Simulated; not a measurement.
# NiS2 monolayer (2H): phonon inputs changed

Aim: a phonon run on NiS2 monolayer (2H) at the usual settings, then tests of other inputs against it.

Program: an electronic-structure code. Level of theory: DFT PBE, scalar-relativistic, plane waves, PAW. Results are calculated unless marked as measured.

### Step 1. Starting point

The cell holds 3 atoms: 1 Ni and 2 S. Its edges and angles: a = 3.534 Å, b = 3.534 Å, c = 30.000 Å, α = 90.0°, β = 90.0°, γ = 120.0°. Vacuum lies along c.

### Step 2. Zone-centre response

The cell comes from relaxations at this level that are not shown. The zone centre comes first: it holds the modes that light can see, as far as symmetry allows. No field response is asked, since the mesh shows no gap.

Contents of input.yaml:

```yaml
crystal:
  lattice:
    - [3.5342272788, 0.0, 0.0]
    - [-1.7671136394, 3.0607306062, 0.0]
    - [0.0, 0.0, 30.0]
  atoms:
    - { symbol: Ni, position: [0.3333333333, 0.6666666667, 0.3333333333] }
    - { symbol: S, position: [0.6666666667, 0.3333333333, 0.3687095023] }
    - { symbol: S, position: [0.6666666667, 0.3333333333, 0.2979571644] }
  periodic: [true, true, false]
kpoints:
  mp_grid: { grid: [18, 18, 1] }
hamiltonian:
  xc: pbe
scf:
  occupations: { method: methfessel_paxton, width: 0.2 }
output:
  eigenvalues: true
phonons:
  method: dfpt
```

Command:

```sh
dft run input.yaml --threads 4 --pin off --max-ram 14336MiB --backend cpu --events-out ev --progress --plain --runs-dir out
```

Numbers of over 12 decimals in the logs are rounded to 6 here.

What it wrote:

```text
Engine: dft, aarch64-unknown-linux-gnu
Pseudopotentials: kind: paw
Pseudopotential: Ni, paw, valence charge 18, recommended cutoff 420 eV (normal), Ni.paw
Pseudopotential: S, paw, valence charge 6, recommended cutoff 420 eV (normal), S.paw
Functional definition: PBE
  parameter kappa = 0.804
  parameter beta = 0.066725
  exchange = pbe_x(kappa = kappa, mu = beta*pi^2/3)
  correlation = pbe_c(beta = beta)
Crystal: 3 atoms, lattice volume = 324.520 Å³
Basis set: ecut = 420 eV, 6299 PW (Γ), exchange–correlation on 48×48×432 points (8 copies of the dense FFT grid, shifted against one another)
Bands: 19, of which v1, the nominal top of the filled ones, is band 15 counted from 1 (14 counted from 0)
Symmetry: 12 space group operations
k-points: 91 of 324 (irreducible under 2 space group operations, time reversal used)
Non-local potential: Ni, projectors of the file, l = 0: 3, l = 1: 2, l = 2: 3, l = 3: 1
Non-local potential: S, projectors of the file, l = 0: 2, l = 1: 2, l = 2: 2
PAW form: soft (Blöchl's): semilocal exchange-correlation on the pseudo side does not see the compensation charge
PAW one-centre angular grid: Ni, 590 points (default); XC on 64 Gauss nodes
PAW one-centre angular grid: S, 110 points (default); XC on 64 Gauss nodes
Initial density: superposition of atomic densities (neutral atoms: chi_scale 0, normalization atom), corrected by the library's trained network
Initial wavefunctions: pseudopotential atomic-orbital guess
Functional: x = pbe(κ = 0.804, μ = 0.219515), c = pbe(β = 0.066725)
SCF iter   1: F=—  HF=-7644.055174 eV  |F-HF|=—  |Δ(HF+E_count)|=         —  Δρ=1.13e-2  dr2=3.85e-1  ethr=1.77e-3  ⟨swp⟩=10.8  Hψ=13255  notcnv=0
preconditioner: auto → LDOS  [metal: Δε(μ)=0.029 eV  Ē_g=8.354 eV  σ=0.200 eV  W_gap=0.12  n_scr=16 (ndim 8)  ℏωp=9.7 eV  f_vac=0.808  D(μ)=1.04/eV (n_scr^D=6)  β→1.0]
SCF iter   2: F=—  HF=-7644.005563 eV  |F-HF|=—  |Δ(HF+E_count)|=   4.96e-2  S|Δr|=    0.00e0  Δρ=7.13e-3  dr2=1.01e-1  ethr=1.28e-3  ⟨swp⟩=2.4  Hψ=3405  notcnv=0
SCF iter   3: F=—  HF=-7644.023987 eV  |F-HF|=—  |Δ(HF+E_count)|=   1.84e-2  S|Δr|=    0.00e0  Δρ=3.73e-3  dr2=3.09e-2  ethr=3.37e-4  ⟨swp⟩=3.2  Hψ=3607  notcnv=0
SCF iter   4: F=—  HF=-7644.021024 eV  |F-HF|=—  |Δ(HF+E_count)|=   2.96e-3  S|Δr|=    0.00e0  Δρ=1.06e-3  dr2=2.50e-3  ethr=1.03e-4  ⟨swp⟩=2.0  Hψ=2858  notcnv=0
SCF iter   5: F=—  HF=-7644.021336 eV  |F-HF|=—  |Δ(HF+E_count)|=   3.12e-4  S|Δr|=    0.00e0  Δρ=7.14e-5  dr2=1.10e-5  ethr=8.32e-6  ⟨swp⟩=2.4  Hψ=3000  notcnv=0
SCF iter   6: F=—  HF=-7644.021355 eV  |F-HF|=—  |Δ(HF+E_count)|=   1.89e-5  S|Δr|=    0.00e0  Δρ=1.01e-4  dr2=2.26e-5  ethr=3.67e-8  ⟨swp⟩=3.4  Hψ=4306  notcnv=0
SCF iter   7: F=—  HF=-7644.021357 eV  |F-HF|=—  |Δ(HF+E_count)|=   1.67e-6  S|Δr|=    0.00e0  Δρ=1.41e-5  dr2=8.66e-7  ethr=3.67e-8  ⟨swp⟩=2.4  Hψ=2470  notcnv=0
SCF iter   8: F=—  HF=-7644.021421 eV  |F-HF|=—  |Δ(HF+E_count)|=   6.47e-5  S|Δr|=    0.00e0  Δρ=2.01e-6  dr2=1.51e-8  ethr=2.89e-9  ⟨swp⟩=2.7  Hψ=3530  notcnv=0
SCF iter   9: F=—  HF=-7644.021422 eV  |F-HF|=—  |Δ(HF+E_count)|=   1.48e-7  S|Δr|=    0.00e0  Δρ=6.15e-7  dr2=1.67e-9  ethr=5.04e-11  ⟨swp⟩=3.2  Hψ=3712  notcnv=0
SCF iter  10: F=—  HF=-7644.021422 eV  |F-HF|=—  |Δ(HF+E_count)|=   2.34e-9  S|Δr|=    0.00e0  Δρ=3.37e-7  dr2=1.55e-10  ethr=5.58e-12  ⟨swp⟩=2.4  Hψ=2979  notcnv=0
SCF iter  11: F=—  HF=-7644.021422 eV  |F-HF|=—  |Δ(HF+E_count)|=   5.55e-9  S|Δr|=    0.00e0  Δρ=1.03e-7  dr2=1.86e-11  ethr=1.00e-12  ⟨swp⟩=2.5  Hψ=2828  notcnv=0
SCF iter  12: F=-7644.021422 eV  HF=-7644.021422 eV  |F-HF|=0.00e0  |Δ(HF+E_count)|=  2.46e-11  S|Δr|=    0.00e0  Δρ=1.39e-8  dr2=4.65e-13  ethr=1.00e-12  ⟨swp⟩=12.0  Hψ=12554  notcnv=0
SCF 1 converged in 12 iterations: F = -7644.021422 eV  dr2 = 4.65e-13
  greatest PAW one-centre occupation: 1.001 electrons in one spin orbital (limit 2), on the Ni atom at site 0 (counted from 0), in its partial waves of l = 1
DFPT response loops at Γ: preconditioner auto → none (partly filled bands, converged f_vac=0.807); β = 0.50; Broyden in place of MSR1
SCF converged after 12 iterations
Stability not checked: this state was not tested for a lower state beside it, because cold or Methfessel-Paxton smearing, or corrected tetrahedra, fill the levels in a way that the test cannot read (fill_not_monotonic; see scf.lower_state_search)
Free energy (F): -7644.021422 eV
Harris-Foulkes:  -7644.021422 eV  (|F-HF|=0.00e0)
Internal energy: -7644.030800 eV  (E = F + TS)
E sigma→0 (E₀):  -7644.023766 eV
Entropy (-TS):   0.009379 eV (3.126 meV/atom)
Fermi energy:    -3.742285 eV
--- Per-component energies (eV) ---
  E_band       = -829.211230
  E_kinetic    = 496.334979
  E_local      = -54324.442464  (includes V_loc(G=0)·N_el)
  E_nonlocal   = 697.894392
  E_hartree    = 26562.851540
  E_xc         = -277.674332
  E_vxc        = -282.470571  (∫ρ·V_xc dr)
  E_paw        = -2834.181989  (= ΣΔE_a)
  E_vpaw       = -542.231076  (= ΣTr[D̂ρ^β])
  E_aug_tail   = 0.000499  (compensation charges beyond the density's cutoff)
  E_ewald      = 22035.186575
  E_smearing   = 0.009379  (= −TS)
  E_closure    = -0.000000  (closes the sum)
  Σ components = -7644.021422   (vs F -7644.021422, Δ=0.00e0)
--- Band table (eV; the first three rows and the last of 91) ---
  k-point 0: bands = [... 11 lower, -5.5400, -3.7664, -3.7664, -3.6286, -3.6286, -3.5642, -1.6819, -0.3774]
  k-point 1: bands = [... 11 lower, -5.5573, -3.9154, -3.8299, -3.7826, -3.6100, -3.4815, -1.4689, -0.3331]
  k-point 2: bands = [... 11 lower, -5.6120, -4.2355, -4.0875, -4.0032, -3.5587, -3.3480, -0.9855, -0.2017]
  k-point 90: bands = [... 11 lower, -6.2883, -5.9864, -5.7404, -5.0732, -3.6070, -1.9376, 1.1740, 2.1494]
--- Phonons (Γ-DFPT): 4 representative perturbations + reference, on 91 of 324 k-points (Σ response iterations 25) ---
  k mesh reduced under 2 symmetry operations, with k and −k counted as one. Each operation leaves every solved perturbation unchanged. A smaller set is not used because it would not reduce the number of displacements times k-points to solve
  ASR residual: 4.587e-5 → 0.000e0 eV/Å²; symmetrization residual: 4.592e-6 eV/Å²
  ASR residual per site (eV/Å²): 4.59e-5 2.78e-5 2.78e-5
  Γ frequencies (cm⁻¹): 0.00 0.00 0.00 115.53 159.34 159.34 165.81 165.81 433.87
  non-analytic LO–TO correction: not included (Born effective charges unavailable; polar crystals: no LO–TO splitting at Γ)
```

It took 83 s on 4 threads of Arm Neoverse V2, shared host; peak memory 2.1 GiB; 5.4 min of CPU time.

The column dr2 measures how far the density is from self-consistency, as an energy; F and HF (Harris–Foulkes) agree once it is small.

This run has no spin polarisation, although Ni can carry a moment.

Numbers from this step:

```yaml
gap_on_the_k_mesh: 0 eV
sum_rule_residual_before_enforcement: 4.59e-5 eV/Å²
point_group: -6m2
area_per_atom: 3.606 Å²
highest_optical_mode_at_the_zone_centre_no_lo_to_term: 433.9 cm⁻¹
lowest_optical_zone_centre_mode: 115.5 cm⁻¹
```

Patterns of degenerate modes are one choice out of their space. Modes at Γ, with each element's share of the kinetic energy:

```csv
mode,frequency (cm⁻¹),symmetry,Ni %,S %
1,0.0,acoustic,48,52
2,0.0,acoustic,48,52
3,0.0,acoustic,48,52
4,115.5,A2'',52,48
5,159.3,E',52,48
6,159.3,E',52,48
7,165.8,E'',0,100
8,165.8,E'',0,100
9,433.9,A1',0,100
```

Displacements in mode 4 (115.5 cm⁻¹), the largest set to 1:
```
Ni1  0.00  0.00  1.00
S2   0.00  0.00 -0.92
S3   0.00  0.00 -0.92
```

Displacements in mode 9 (433.9 cm⁻¹), the largest set to 1:
```
Ni1  0.00  0.00  0.00
S2   0.00  0.00  1.00
S3   0.00  0.00 -1.00
```

Before it was imposed, the acoustic sum rule was missed by 4.6e-5 eV/Å². Small misses are needed for a sound result but don't prove that mesh and cutoff are converged. The lowest optical mode is real, 116 cm⁻¹.

### Step 3. Response at finite wavevector

Stability and thermal properties need the whole zone. Linear response on a 6×6×1 q mesh gives force constants as far as a supercell of that size would.

input.yaml, as its differences from that of step 2:

```diff
@@ -20 +20,10 @@
   method: dfpt
+  qmesh: [6, 6, 1]
+  temperatures: { t_max: 1000, t_step: 50 }
+  qpath:
+    path:
+      - [0.0, 0.0, 0.0]
+      - [0.5, 0.0, 0.0]
+      - [0.33333333, 0.33333333, 0.0]
+      - [0.0, 0.0, 0.0]
+    npoints: 10
```

What it wrote:

```text
[...]
Crystal: 3 atoms, lattice volume = 324.520 Å³
Basis set: ecut = 420 eV, 6299 PW (Γ), exchange–correlation on 48×48×432 points (8 copies of the dense FFT grid, shifted against one another)
Bands: 19, of which v1, the nominal top of the filled ones, is band 15 counted from 1 (14 counted from 0)
Symmetry: 12 space group operations
k-points: 37 of 324 (time reversal used)
[...]
SCF iter   1: F=—  HF=-7644.055129 eV  |F-HF|=—  |Δ(HF+E_count)|=         —  Δρ=1.13e-2  dr2=3.85e-1  ethr=1.77e-3  ⟨swp⟩=10.7  Hψ=5304  notcnv=0
[...]
SCF iter  12: F=-7644.021422 eV  HF=-7644.021422 eV  |F-HF|=7.00e-11  |Δ(HF+E_count)|=  1.27e-11  S|Δr|=    0.00e0  Δρ=9.56e-9  dr2=2.23e-13  ethr=1.00e-12  ⟨swp⟩=12.3  Hψ=5127  notcnv=0
SCF 1 converged in 12 iterations: F = -7644.021422 eV  dr2 = 2.23e-13
[...]
phonons: the bands overlap, so this run is a metal and interpolates without the dipole-dipole term. If the crystal is really an insulator or semiconductor, its LO-TO splitting is missing
NSCF: frozen V_eff on 37 k-points
WARN: eigensolver did not converge (k=0): 1 band(s) unlocked after 2 eigensolves, warm-restarted (20 sweeps on the last) at ethr=1.55e-12 eV (storage-precision floor; scheduled 1.00e-12 eV) (lowest unlocked band 18, counted from 0; max residual 2.54e-5 eV among the unlocked bands, 2.54e-5 eV over every band; other slots of this pass that fall short are told together in one closing line; warning suppressed until the next SCF loop or pass starts)
WARN: eigensolver did not converge in 10 slots of this pass, the one above among them; of largest residual over every band (k=30): 1 band(s) unlocked (lowest unlocked band 18, counted from 0; max residual 3.27e-4 eV among the unlocked bands, 3.27e-4 eV over every band); of lowest unlocked band (k=0): band 18
[...]
DFPT response loops at q = (0, 0, 0) (fractional): preconditioner auto → none (partly filled bands, converged f_vac=0.807); β = 0.50; Broyden in place of MSR1
[...]
SCF converged after 12 iterations
[...]
Free energy (F): -7644.021422 eV
[...]
Internal energy: -7644.030800 eV  (E = F + TS)
E sigma→0 (E₀):  -7644.023766 eV
Entropy (-TS):   0.009379 eV (3.126 meV/atom)
Fermi energy:    -3.742285 eV
[...]
--- Band table (eV; the first three rows and the last of 37) ---
  k-point 0: bands = [... 11 lower, -5.5400, -3.7664, -3.7664, -3.6286, -3.6286, -3.5642, -1.6819, -0.3774]
  k-point 1: bands = [... 11 lower, -5.5573, -3.9154, -3.8299, -3.7826, -3.6100, -3.4815, -1.4689, -0.3331]
  k-point 2: bands = [... 11 lower, -5.6120, -4.2355, -4.0875, -4.0032, -3.5587, -3.3480, -0.9855, -0.2017]
  k-point 36: bands = [... 11 lower, -6.2733, -6.2502, -6.0293, -5.1011, -3.7285, -1.7431, 1.5855, 2.1061]
--- Phonons (Γ-DFPT): 4 representative perturbations + reference (Σ response iterations 21) ---
  ASR residual: 4.201e-5 → 0.000e0 eV/Å²; symmetrization residual: 7.519e-6 eV/Å²
  ASR residual per site (eV/Å²): 4.20e-5 2.91e-5 2.91e-5
  Γ frequencies (cm⁻¹): 0.00 0.00 0.00 115.53 159.34 159.34 165.81 165.81 433.87
--- Phonons (arbitrary-q DFPT): 7 irreducible q on the 6×6×1 mesh ---
  q = [0.0000, 0.0000, 0.0000] (star 1, of the zone-centre solve; hermiticity 1.31e-6, symmetrization 2.33e-12): 0.00 0.00 0.00 115.53 159.34 159.34 165.81 165.81 433.87
  q = [0.0000, 0.1667, 0.0000] (star 6, 6 solved perturbations on 171 of 324 k-point pairs; hermiticity 1.24e-6, symmetrization 1.57e-8): 23.06 49.81 83.95 133.27 158.66 196.18 201.39 224.71 433.30
[...]
q = [0.1667, 0.1667, 0.0000] (star 6, 4 solved perturbations in 990 linear systems a pass and spin channel, the states on 324 of 324 k-point pairs; hermiticity 6.21e-7, symmetrization 3.98e-10): 57.25 84.77 97.05 150.82 171.88 207.22 233.57 253.32 424.55
[...]
sum rule: each row above includes the acoustic sum rule's correction from the zone centre's row sums; it moved no ω² by more than (0.50 cm⁻¹)²
  mesh force constants: q→R imaginary residual 1.56e-18; ASR residual 4.201e-5 → 0.000e0 eV/Å²; symmetrization residual 8.882e-15 eV/Å²
  interpolated dispersion: 31 rows × 9 modes
  density of states and harmonic sums: on the 24×24×1 q-mesh, interpolated from the force constants of a 6×6×1 supercell (no non-analytic term)
  largest difference from the sums on the solved wave vectors: F 2.81e-2 eV, S 3.48e-5 and C_V 6.73e-6 eV/K
  zero-point energy: 0.104745 eV/cell   skipped modes (ω ≤ 0): 3   left out of the sums: 5.79e-4 of the cell's modes: C_V's classical limit lies that fraction below 3 k_B per atom; for a crystal, a wire or a layer, F and S can be off by more, and a phonons.interpolated_qmesh denser along its periods is the remedy for the sampling
```

Elapsed: 18 min, on 4 threads; peak memory 4.2 GiB.

Numbers from this step:

| Item | Value |
| --- | --- |
| sum-rule residual before enforcement | 4.20e-5 eV/Å² |
| lowest frequency on the path | 0 cm⁻¹ |
| highest frequency on the path or at a solved wavevector | 434.1 cm⁻¹ |
| mean frequency | 187.8 cm⁻¹ |
| lowest mode on the q mesh (acoustic modes at Γ apart) | 23.06 cm⁻¹ |
| zero-point energy per atom | 34.91 meV |
| heat capacity at 300 K | 22.95 J/(mol atoms K) |
| vibrational entropy at 300 K | 32.98 J/(mol atoms K) |
| edges of the widest gap between branches, on path and mesh | 269.6, 405.6 cm⁻¹ |

Frequencies (cm⁻¹) solved at each irreducible wavevector; negative means imaginary. Frequencies by wavevector, by row:

| q in reciprocal lattice units | star | mode 1 | mode 2 | mode 3 | mode 4 | mode 5 | mode 6 | mode 7 | mode 8 | mode 9 |
| --- | --- | --- | --- | --- | --- | --- | --- | --- | --- | --- |
| 0 0 0 | 1 | 0 | 0 | 0 | 115.5 | 159.3 | 159.3 | 165.8 | 165.8 | 433.9 |
| 0 0.1667 0 | 6 | 23.1 | 49.8 | 84 | 133.3 | 158.7 | 196.2 | 201.4 | 224.7 | 433.3 |
| 0 0.3333 0 | 6 | 74.2 | 74.5 | 114.9 | 159.4 | 176.6 | 210.7 | 230.7 | 267.4 | 428.6 |
| 0 -0.5 0 | 3 | 75.6 | 110.1 | 120.3 | 163.5 | 165.3 | 228 | 238.9 | 268.5 | 426.2 |
| 0.1667 0.1667 0 | 6 | 57.2 | 84.8 | 97 | 150.8 | 171.9 | 207.2 | 233.6 | 253.3 | 424.6 |
| 0.1667 0.3333 0 | 12 | 83 | 100.6 | 107.3 | 162.2 | 171.5 | 219.5 | 235.3 | 268.6 | 416.9 |
| 0.3333 0.3333 0 | 2 | 66.3 | 112.4 | 117.8 | 154.4 | 185 | 207.4 | 230.6 | 266.4 | 405.6 |

Symmetry leaves 7 wavevectors to solve. The lowest mode among them, the acoustic zeros apart, lies at q = (0, 0.167, 0) and is real, 23.1 cm⁻¹.

### Step 4. Test: three SCF iterations

The change under test: three SCF iterations. The ground state may not be reached. Against the base run the input also has no q mesh.

input.yaml, the sections that differ from step 3:

```yaml
scf:
  occupations: { method: methfessel_paxton, width: 0.2 }
  max_iter: 3
phonons:
  method: dfpt
# crystal, kpoints, hamiltonian, output: as in step 3
```

What it wrote:

```text
Engine: dft, aarch64-unknown-linux-gnu
Pseudopotentials: kind: paw
Pseudopotential: Ni, paw, valence charge 18, recommended cutoff 420 eV (normal), Ni.paw
Pseudopotential: S, paw, valence charge 6, recommended cutoff 420 eV (normal), S.paw
Functional definition: PBE
  parameter kappa = 0.804
  parameter beta = 0.066725
  exchange = pbe_x(kappa = kappa, mu = beta*pi^2/3)
  correlation = pbe_c(beta = beta)
Crystal: 3 atoms, lattice volume = 324.520 Å³
Basis set: ecut = 420 eV, 6299 PW (Γ), exchange–correlation on 48×48×432 points (8 copies of the dense FFT grid, shifted against one another)
Bands: 19, of which v1, the nominal top of the filled ones, is band 15 counted from 1 (14 counted from 0)
Symmetry: 12 space group operations
k-points: 91 of 324 (irreducible under 2 space group operations, time reversal used)
Non-local potential: Ni, projectors of the file, l = 0: 3, l = 1: 2, l = 2: 3, l = 3: 1
Non-local potential: S, projectors of the file, l = 0: 2, l = 1: 2, l = 2: 2
PAW form: soft (Blöchl's): semilocal exchange-correlation on the pseudo side does not see the compensation charge
PAW one-centre angular grid: Ni, 590 points (default); XC on 64 Gauss nodes
PAW one-centre angular grid: S, 110 points (default); XC on 64 Gauss nodes
Initial density: superposition of atomic densities (neutral atoms: chi_scale 0, normalization atom), corrected by the library's trained network
Initial wavefunctions: pseudopotential atomic-orbital guess
Functional: x = pbe(κ = 0.804, μ = 0.219515), c = pbe(β = 0.066725)
SCF iter   1: F=—  HF=-7644.055652 eV  |F-HF|=—  |Δ(HF+E_count)|=         —  Δρ=1.09e-2  dr2=3.64e-1  ethr=1.77e-3  ⟨swp⟩=10.0  Hψ=27986  notcnv=0
preconditioner: auto → LDOS  [metal: Δε(μ)=0.029 eV  Ē_g=8.354 eV  σ=0.200 eV  W_gap=0.12  n_scr=16 (ndim 8)  ℏωp=9.7 eV  f_vac=0.808  D(μ)=1.04/eV (n_scr^D=6)  β→1.0]
SCF iter   2: F=—  HF=-7644.003696 eV  |F-HF|=—  |Δ(HF+E_count)|=   5.20e-2  S|Δr|=    0.00e0  Δρ=6.14e-3  dr2=7.50e-2  ethr=1.21e-3  ⟨swp⟩=8.7  Hψ=15494  notcnv=0
SCF iter   3: F=—  HF=-7644.024866 eV  |F-HF|=—  |Δ(HF+E_count)|=   2.12e-2  S|Δr|=    0.00e0  Δρ=3.87e-3  dr2=3.24e-2  ethr=2.50e-4  ⟨swp⟩=8.7  Hψ=15837  notcnv=0
Error: did not converge after 3 iterations: dr2 = 3.24e-2 (threshold 1.00e-11), under the density mixer `msr1`, which `scf.mixing.algorithm: auto` chose by the deck's other keys (type `scf.mixing.algorithm: msr1` to keep it); raise `scf.max_iter`, which need not help a stalled SCF, or adjust the mixing (`scf.mixing`) or, under a smearing, its width (`scf.occupations.width`, in either direction: another width is another result); this SCF holds its density and magnetisation to the symmetry operations that it keeps, and cannot end on a state that breaks one of them: if the state sought breaks one, re-run with `crystal.symmetry.detect: [rest of the remark cut]
```

It took 12 s on 4 threads; peak memory 0.81 GiB.

No converged result was reached; the numbers in the log don't describe the system.

The fault put into the input: too few SCF iterations.

(Continued in part 2 of 2.)

[Logs are printed without paths, hosts, clocks, repeated set-up lines and the standing remarks that a program may print on its own settings, such as how far it seeks lower states.]

[Hosts, paths, dates, database ids (printed as entryN), source tags and the programs' standing remarks are cut or masked in the printed files.]
